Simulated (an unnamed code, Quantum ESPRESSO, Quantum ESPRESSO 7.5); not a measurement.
## 1T-SnF2, 1 layer: biaxial strain by an ASE script

Aim: band edges, gap and stiffness of 1T-SnF2, 1 layer under biaxial strain.

Main program and level: Quantum ESPRESSO 7.5; plane-wave DFT, PBE, GBRV ultrasoft pseudopotentials (geometry by the unnamed code with PAW datasets; geometry under PBE).

Report form: the programs' logs are mostly left out.

### 1. The starting structure

The cell holds 3 atoms: 2 F and 1 Sn. Cell: a = 2.659 Å, b = 2.659 Å, c = 17.275 Å, α = 90.0°, β = 90.0°, γ = 120.0°. It derives from SnF2. Vacuum lies along c.

This sheet is a model structure: its symmetry is held, and its stability is not tested here.

### 2. Geometry from the unnamed code

The geometry comes first, from a plane-wave PAW code, so that the later runs on this slab share one structure.

input.yaml

```yaml
crystal:
  lattice:
    - [2.658653, 0.0, 0.0]
    - [-1.3293265, 2.3024610378, 0.0]
    - [0.0, 0.0, 17.2749637288]
  atoms:
    - { symbol: F, position: [0.6666666667, 0.3333333333, 0.4341543124] }
    - { symbol: Sn, position: [0.0, 0.0, 0.5] }
    - { symbol: F, position: [0.3333333333, 0.6666666667, 0.5658456876] }
kpoints:
  mp_grid: { grid: [12, 12, 1] }
hamiltonian:
  xc: pbe
scf:
  occupations: { method: fermi_dirac, width: 0.05 }
  convergence: { dr2_threshold: 1.0e-08 }
efield:
  axis: 3
  dipole_correction: true
  ramp_position: 0.97
  ramp_width: 0.04
relax:
  f_tol: 0.01
  cell: { fix: [c, alpha, beta] }
output:
  write_potential: true
  write_density: true
  volumetric_format: npy
```

The run is started by

```
> dft run input.yaml --threads 2 --pin off --max-ram 4096MiB --backend cpu --events-out ev --progress --plain --runs-dir out
```

Elapsed: 48 s, on 2 threads of Arm Neoverse V2, shared host; peak memory 0.43 GiB; 94 s of CPU time.

The steps of the relaxation (22 of 23):

| step | energy less that of the first step (eV) | largest force component (eV/Å) | pressure (GPa) | volume (Å³) |
| --- | --- | --- | --- | --- |
| 1 | 0.0000 | 15.7978 | 55.22 | 105.75 |
| 2 | -5.9831 | 8.2371 | 29.43 | 111.39 |
| 3 | -8.6698 | 2.6344 | 13.50 | 116.80 |
| 4 | -9.5661 | 1.0443 | 6.58 | 127.88 |
| 5 | -9.9549 | 0.1881 | 1.75 | 139.46 |
| 6 | -10.0006 | 0.0474 | -1.10 | 148.17 |
| 7 | -10.0060 | 0.0001 | -0.53 | 146.46 |
| 8* | -10.5589 | 0.0125 | 3.67 | 146.46 |
| 9 | -10.9172 | 0.0572 | 2.67 | 159.17 |
| 10 | -11.1597 | 0.1893 | 1.30 | 172.13 |
| 11 | -11.2754 | 0.2007 | -0.09 | 185.54 |
| 13 | -11.2851 | 0.0252 | -0.12 | 190.30 |
| 14 | -11.2846 | 0.0003 | -0.22 | 190.63 |
| 15* | -11.5868 | 0.0018 | 1.53 | 190.63 |
| 16 | -11.7328 | 0.0071 | 0.90 | 204.77 |
| 17 | -11.7777 | 0.0274 | 0.02 | 219.34 |
| 18 | -11.7754 | 0.0086 | -0.06 | 221.08 |
| 19* | -11.8483 | 0.0131 | 0.27 | 221.08 |
| 20 | -11.8526 | 0.0551 | 0.19 | 226.17 |
| 21 | -11.8523 | 0.0163 | -0.04 | 228.30 |
| 22 | -11.8526 | 0.0002 | 0.00 | 228.10 |
| 23* | -11.8585 | 0.0001 | 0.01 | 228.10 |

Relaxation steps marked * repeat the geometry before them on a plane-wave basis chosen anew for their cell, so energy and pressure can jump there. Other such steps can lie between the rows shown.

Forces are held to the 6 operations that the run works with; a distortion that breaks them can't arise in this run.

| cell as run | before | after | change |
| --- | --- | --- | --- |
| a (Å) | 2.659 | 3.905 | +46.9 % |
| b (Å) | 2.659 | 3.905 | +46.9 % |

The atoms that moved most (Å, along periodic axes as changes of fractional coordinates times the final cell, across vacuum about the mean position):

| atom | dx | dy | dz | length |
| --- | --- | --- | --- | --- |
| F1 | 0.000 | 0.000 | 0.179 | 0.179 |
| F3 | 0.000 | 0.000 | -0.179 | 0.179 |

The relaxed structure:

```xyz
3
Lattice="3.9047 0.0000 0.0000 -1.9523 3.3816 0.0000 0.0000 0.0000 17.2750" Properties=species:S:1:pos:R:3
F     1.9523    1.1272    7.6786
Sn    0.0000    0.0000    8.6375
F     0.0000    2.2544    9.5963
```

Numbers from this step:

```
free energy                                                      : -7641.6566 eV
Fermi energy                                                     : -2.285 eV
gap by band count                                                : 2.435 eV
symmetry operations                                              : 6
dipole along the normal                                          : 1.39e-7 e·Å
vacuum level at the upper face over a Fermi level inside the gap : 4.890 eV
vacuum level at the lower face over a Fermi level inside the gap : 4.890 eV
```

### 3. Running the series

Under ESM bc1 levels count from the vacuum, or from the mean of the two vacuum levels where the sheet has a dipole, so band edges at unlike strains can be compared.

Level of this step: plane-wave DFT, PBE, GBRV ultrasoft pseudopotentials (Quantum ESPRESSO 7.5).

run.py

```python
import json
import numpy as np
from ase import Atoms
from ase.calculators.espresso import Espresso, EspressoProfile

profile = EspressoProfile(command='mpirun -n 2 pw.x -nk 2', pseudo_dir='../pseudo')
pseudopotentials = {'F': 'f_pbe_v1.4.uspp.F.UPF', 'Sn': 'sn_pbe_v1.4.uspp.F.UPF'}
system = {'ecutwfc': 40, 'ecutrho': 200, 'occupations': 'smearing', 'smearing': 'fd', 'degauss': 0.002}


def calculator(name, kpts, **extra):
    data = dict(control=dict(tprnfor=True, verbosity='high', disk_io='none'),
                system=system | extra,
                electrons=dict(conv_thr=1e-09, mixing_beta=0.4, mixing_mode='plain',
                               electron_maxstep=100))
    return Espresso(profile=profile, directory=name, pseudopotentials=pseudopotentials, kpts=kpts, input_data=data)


def centre(atoms):
    z = atoms.positions[:, 2]
    atoms.positions[:, 2] -= (z.max() + z.min()) / 2  # ESM wants the slab about z = 0
    return atoms

sheet = Atoms(
    ['F', 'Sn', 'F'],
    scaled_positions=[
        [0.6666666667, 0.3333333333, 0.4444940190],
        [0.0000000000, 0.0000000000, 0.4999999813],
        [0.3333333333, 0.6666666667, 0.5555059996]],
    cell=[
        [3.904698154812, 0.000000000000, 0.000000000000],
        [-1.952349077406, 3.381567796177, 0.000000000000],
        [0.000000000000, 0.000000000000, 17.274963728800]],
    pbc=True)

rows = []
for strain in [-0.03, -0.015, 0.0, 0.015, 0.03]:
    atoms = sheet.copy()
    atoms.set_cell(sheet.cell.array * [[1 + strain], [1 + strain], [1]], scale_atoms=True)
    atoms = centre(atoms)
    atoms.calc = calculator(f's{strain:+.3f}', (18, 18, 1), assume_isolated='esm', esm_bc='bc1', nbnd=18)
    energy = atoms.get_potential_energy()
    levels = np.array([atoms.calc.get_eigenvalues(kpt=i) for i in range(len(atoms.calc.get_ibz_k_points()))])
    top, bottom = levels[:, 13].max(), levels[:, 14].min()
    direct = (levels[:, 14] - levels[:, 13]).min()
    rows.append([strain, energy, top, bottom, direct])
    print(f'strain {strain:+.3f}: E = {energy:.5f} eV, valence top {top:.3f}, conduction bottom {bottom:.3f}, '
          f'gap {bottom - top:.3f}, least direct gap {direct:.3f} eV')

x, energy, top, bottom, direct = np.array(rows).T
area = np.linalg.norm(np.cross(*sheet.cell[:2]))
stiffness = np.polyfit(x, energy, 2)[0] / area * 16.0218  # C11 + C12, heights clamped
print(f'valence and conduction edges move by {np.polyfit(x, top, 1)[0]:.2f} and {np.polyfit(x, bottom, 1)[0]:.2f} eV per unit biaxial strain')
print(f'C11 + C12 with clamped heights: {stiffness:.1f} N/m')
json.dump(dict(rows=rows, stiffness=stiffness), open('result.json', 'w'))
```

The run is started by

```
> OMP_NUM_THREADS=1 python run.py
```

This step gave:

| Property | Result |
| --- | --- |
| biaxial stiffness | 83.97 N/m |

Table of band edge from the vacuum level by biaxial strain:

| biaxial strain (%) | valence top (eV) | conduction bottom (eV) |
| --- | --- | --- |
| -3.00 | -5.74 | -3.59 |
| -1.50 | -5.95 | -3.65 |
| 0.00 | -6.15 | -3.71 |
| 1.50 | -6.33 | -3.78 |
| 3.00 | -6.50 | -3.84 |

The gap by biaxial strain:

| biaxial strain (%) | on the mesh (eV) | least direct (eV) |
| --- | --- | --- |
| -3.00 | 2.15 | 3.62 |
| -1.50 | 2.30 | 3.67 |
| 0.00 | 2.44 | 3.72 |
| 1.50 | 2.56 | 3.75 |
| 3.00 | 2.66 | 3.77 |

Energy over the lowest against biaxial strain:

| biaxial strain (%) | energy over the lowest (meV) |
| --- | --- |
| -3.00 | 69.4 |
| -1.50 | 17.1 |
| 0.00 | 0 |
| 1.50 | 14.0 |
| 3.00 | 55.2 |

### 4. The script: LDA, GBRV ultrasoft

Level of this step: plane-wave DFT, LDA, GBRV ultrasoft pseudopotentials (Quantum ESPRESSO 7.5).

run.py is the input of step 3 with these lines changed:

```diff
@@ -6,3 +6,3 @@
 profile = EspressoProfile(command='mpirun -n 2 pw.x -nk 2', pseudo_dir='../pseudo')
-pseudopotentials = {'F': 'f_pbe_v1.4.uspp.F.UPF', 'Sn': 'sn_pbe_v1.4.uspp.F.UPF'}
+pseudopotentials = {'F': 'f_lda_v1.4.uspp.F.UPF', 'Sn': 'sn_lda_v1.4.uspp.F.UPF'}
 system = {'ecutwfc': 40, 'ecutrho': 200, 'occupations': 'smearing', 'smearing': 'fd', 'degauss': 0.002}
```

The run is started by

```
> OMP_NUM_THREADS=1 python run.py
```

Read from the output:

- biaxial stiffness: 75.96 N/m

The band edge from the vacuum level by biaxial strain:

| biaxial strain (%) | valence top (eV) | conduction bottom (eV) |
| --- | --- | --- |
| -3.00 | -6.17 | -4.05 |
| -1.50 | -6.38 | -4.11 |
| 0.00 | -6.57 | -4.17 |
| 1.50 | -6.75 | -4.22 |
| 3.00 | -6.91 | -4.28 |

Gap against biaxial strain:

| biaxial strain (%) | on the mesh (eV) | least direct (eV) |
| --- | --- | --- |
| -3.00 | 2.12 | 3.56 |
| -1.50 | 2.27 | 3.62 |
| 0.00 | 2.40 | 3.66 |
| 1.50 | 2.52 | 3.69 |
| 3.00 | 2.63 | 3.71 |

Energy over the lowest against biaxial strain:

| biaxial strain (%) | energy over the lowest (meV) |
| --- | --- |
| -3.00 | 0 |
| -1.50 | 19.1 |
| 0.00 | 70.3 |
| 1.50 | 150 |
| 3.00 | 253 |

### 5. A check by hand

Under equal strain ε in the plane, E = A (C11 + C12) ε². From the points at ±1.5 %: d²E/dε² = (17.07 + 13.97 − 2 × 0.00) meV / 0.015² = 138 eV, and 138/(2 × 13.204 Å²) × 16.02 = 84 N/m.

### 6. Summary of results

| Quantity | Value |
| --- | --- |
| C11 + C12, heights clamped, PBE, GBRV ultrasoft | 84 N/m |
| gap on the mesh at zero strain, PBE, GBRV ultrasoft | 2.44 eV |
| valence top below the vacuum at zero strain, PBE, GBRV ultrasoft | 6.15 eV |
| shift of the valence top per unit biaxial strain, PBE, GBRV ultrasoft | -12.7 eV |
| shift of the conduction bottom per unit biaxial strain, PBE, GBRV ultrasoft | -4.1 eV |
| C11 + C12, heights clamped, LDA, GBRV ultrasoft | 76 N/m |
| gap on the mesh at zero strain, LDA, GBRV ultrasoft | 2.40 eV |
| valence top below the vacuum at zero strain, LDA, GBRV ultrasoft | 6.57 eV |
| shift of the valence top per unit biaxial strain, LDA, GBRV ultrasoft | -12.4 eV |
| shift of the conduction bottom per unit biaxial strain, LDA, GBRV ultrasoft | -3.9 eV |

In words: The sheet's biaxial stiffness comes to 84 N/m and its gap at zero strain to 2.44 eV (PBE, GBRV ultrasoft). From −3 % to +3 % the gap on the mesh goes from 2.15 to 2.66 eV; it is indirect at every strain. Heights are clamped under strain, which makes a sheet with several atomic planes too stiff. Zero strain is the PBE cell; under LDA the energy is lowest at or beyond the end of the range, so its stiffness is taken away from its own minimum. Semilocal gaps are too small. Spin-orbit coupling is left out; depending on the atoms that carry the levels of interest, it can split and shift them by tens to hundreds of meV.

[Logs are printed without paths, hosts, clocks, repeated set-up lines and the standing remarks that a program may print on its own settings, such as how far it seeks lower states.]

[Hosts, paths, dates, database ids (printed as entryN), source tags and the programs' standing remarks are cut or masked in the printed files.]

[Maps of the electrostatic potential energy from the unnamed code leave out the sawtooth potential of an applied field or a dipole correction, so their vacuum need not be flat; planar profiles and work functions include it.]
